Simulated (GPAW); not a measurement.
# Work function of puckered GeS monolayer at several levels, part 2 of 2

Aim: the work function of both faces of puckered GeS monolayer, and its spread over functionals and bases. Where a layer proves gapped, the work function hangs on where the smearing puts the Fermi level, and the band edges take its place.

GPAW 26.7.0; GPAW, PAW setups; layer in a repeated cell with vacuum, relaxation of atoms and in-plane cell (the session's first sound run).

So far, upper work function (eV): step 3 (plane waves, PBE) 4.20; step 6 (revPBE) 4.09; step 7 (RPBE) 4.08; step 8 (GPAW, PAW setups) 4.38; step 9 (mode fd, grid spacing 0.18 Å, PBE, GPAW) 4.20.

**10. Atomic orbitals: mode = "lcao"**

Atom-centred orbitals end a few angstrom from the surface, which tests how much the density's tail matters.

The input, run.py:

```python
import json
import numpy as np
from ase import Atoms
from gpaw import GPAW

slab = Atoms(
    ['Ge', 'S', 'S', 'Ge'],
    positions=[
        [0.28210, 0.00000, 7.00000],
        [1.93072, 1.83303, 7.20259],
        [4.14356, 0.00000, 9.35780],
        [2.49495, 1.83303, 9.56041]],
    cell=[[4.42568, 0.0, 0.0], [-0.0, 3.66606, 0.0], [0.0, 0.0, 16.5604]],
    pbc=[True, True, False])

slab.calc = GPAW(mode='lcao', basis='dzp', h=0.18, xc='PBE', kpts={'size': (6, 8, 1), 'gamma': True},
                 occupations={'name': 'fermi-dirac', 'width': 0.05}, nbands='120%',
                 convergence={'density': 1e-05}, maxiter=200,
                 poissonsolver={'dipolelayer': 'xy'},
                 symmetry={'tolerance': 1e-3}, txt='slab.txt')
result = {}
energy = slab.get_potential_energy()
fermi = slab.calc.get_fermi_level()
v = slab.calc.get_electrostatic_potential().mean((0, 1)) - fermi
n = slab.calc.get_pseudo_density().mean((0, 1))
L = slab.cell[2, 2]
z = np.arange(len(v)) * L / len(v)
low, high = slab.positions[:, 2].min(), slab.positions[:, 2].max()
below, above = np.interp([low - 4.8, high + 4.8], z, v)
slopes = [np.interp(x, z, np.gradient(v, z)) for x in (low - 4.8, high + 4.8)]
eps = np.array([[slab.calc.get_eigenvalues(k, s) for k in range(len(slab.calc.get_ibz_k_points()))]
                for s in range(slab.calc.get_number_of_spins())]) - fermi
top, bottom = eps[eps < 0].max(), eps[eps > 0].min()
dipole = slab.get_dipole_moment()[2]
print(f'energy {energy:.4f} eV, Fermi level {fermi:.4f} eV, dipole {dipole:.5f} e A')
print(f'potential 4.8 A off the faces, from the Fermi level: lower {below:.4f} eV, upper {above:.4f} eV')
print(f'slope of the potential there: lower {slopes[0]:.5f}, upper {slopes[1]:.5f} eV/A')
print(f'nearest levels on the mesh: {top:.4f} and {bottom:.4f} eV')
print('magnetic moment', round(slab.get_magnetic_moment(), 3))
result.update(energy=energy, fermi=fermi, dipole=dipole, below=below, above=above, slopes=slopes, edges=[top, bottom],
              z=z.tolist(), v=v.tolist(), n=n.tolist(), positions=slab.positions.tolist(),
              forces=slab.get_forces(apply_constraint=False).tolist(), moments=slab.get_magnetic_moments().tolist())
json.dump(result, open('result.json', 'w'))
```

Started as:

```sh
$ OMP_NUM_THREADS=1 OPENBLAS_NUM_THREADS=1 python run.py
```

The job ended after 48 s (1 thread of Arm Neoverse V1, shared host; peak memory 0.28 GiB).

This step gave:

* dipole along the normal: 5.23e-6 e·Å
* levels nearest the Fermi level on the mesh: -0.8918, 0.8786 eV from the Fermi level
* upper work function: 4.211 eV
* lower work function: 4.211 eV
* upper ionisation energy: 5.103 eV

Table of electrostatic potential energy of an electron (without an applied field's), less the Fermi level, planar mean by z:

z (Å), electrostatic potential energy of an electron (without an applied field's), less the Fermi level, planar mean (eV) and a bar from the least value:
```
      0.0        4.2 ##############################
      0.5        4.2 ##############################
      1.0        4.2 ##############################
      1.5        4.2 ##############################
      2.0        4.2 ##############################
      2.5        4.2 ##############################
      3.0        4.2 ##############################
      3.5        4.2 ##############################
      4.0        4.2 ##############################
      4.5        4.2 ##############################
      5.0        4.1 ##############################
      5.5        3.8 #############################
      6.0        2.1 ###########################
      6.5       -4.5 ###################
      7.0      -18.3 #
      7.5      -11.0 ##########
      8.0       -0.5 ########################
      8.5        0.0 #########################
      9.0       -9.0 #############
      9.5      -19.1 
     10.0       -5.9 #################
     10.5        1.7 ###########################
     11.0        3.7 #############################
     11.5        4.1 ##############################
     12.0        4.2 ##############################
     12.5        4.2 ##############################
     13.0        4.2 ##############################
     13.5        4.2 ##############################
     14.0        4.2 ##############################
     14.5        4.2 ##############################
     15.0        4.2 ##############################
     15.5        4.2 ##############################
     16.0        4.2 ##############################
```

The highest filled level lies 0.892 eV under the Fermi level, so the ionisation energy from the upper face is 4.211 + 0.892 = 5.103 eV, against 5.094 eV in the base run.

**11. All levels side by side**

Times are for 1 thread of Arm Neoverse V1, shared host. Results by setting:

```csv
no.,run,upper ionisation energy (eV),time,memory (GiB)
1,pw,5.094,38 s,0.22
2,LDA,5.309,35 s,0.21
3,vdW DF2,5.414,48 s,0.37
4,revPBE,5.009,38 s,0.22
5,RPBE,5.009,39 s,0.22
6,optPBE vdW,5.284,48 s,0.37
7,fd,5.093,2.1 min,0.58
8,lcao,5.103,48 s,0.28
```

**12. Side by side**

Results and costs are gathered.

This step: comparison of work functions, dipole and cost (GPAW 26.7.0).

Ladder, by row:

```csv
step,code,"work function, upper (eV)","work function, lower (eV)",dipole (e Å),wall time (s),peak memory (GiB),threads
pw,GPAW,4.202,4.202,0.001035,38.48,0.22,1
LDA,GPAW,4.485,4.486,0.001054,35.32,0.21,1
vdW-DF2,GPAW,5.032,5.032,0.001032,47.78,0.37,1
revPBE,GPAW,4.09,4.09,0.001031,38.39,0.22,1
RPBE,GPAW,4.083,4.083,0.00103,39.01,0.22,1
optPBE-vdW,GPAW,4.38,4.38,0.001032,48.5,0.37,1
fd,GPAW,4.202,4.203,4.43e-6,123.3,0.58,1
lcao,GPAW,4.211,4.211,5.23e-6,48.49,0.28,1
```

**13. Results**

```json
{"work function, both faces (Fermi level placed in the gap by the smearing)": "4.20 eV", "ionisation energy from the upper face (highest filled level on the mesh)": "5.09 eV", "electron affinity from the upper face (lowest empty Kohn-Sham level on the mesh)": "3.33 eV", "dipole along the normal": "0.0010 e Å, near the numerical noise"}
```

In words: With plane waves and PBE the ionisation energy from the upper face is 5.09 eV and the Kohn-Sham electron affinity 3.33 eV. The levels nearest the Fermi level on the mesh lie 1.76 eV apart, so the slab is gapped there: the smearing puts the Fermi level inside the gap, and from either face the ionisation energy is the work function plus 0.89 eV. Both are Kohn-Sham levels on the mesh, and semilocal gaps are too small, so the affinity tends to come out too large and the ionisation energy too small. Work functions of a gapped slab move with the place of the Fermi level in the gap; over the runs without a planted fault the highest filled level on the mesh lies 5.01 (revPBE) to 5.41 eV (vdW-DF2) under the upper vacuum level. The small printed dipole stands for a step of -12 meV from the lower to the upper face, and the probes find -0.044 meV; values this small are near the numerical noise of both. The layer's cell and atoms come from the relaxation; spin-orbit coupling and temperature are left out.

[Logs are printed without paths, hosts, clocks, repeated set-up lines and the standing remarks that a program may print on its own settings, such as how far it seeks lower states.]

[Hosts, paths, dates, database ids (printed as entryN), source tags and the programs' standing remarks are cut or masked in the printed files.]
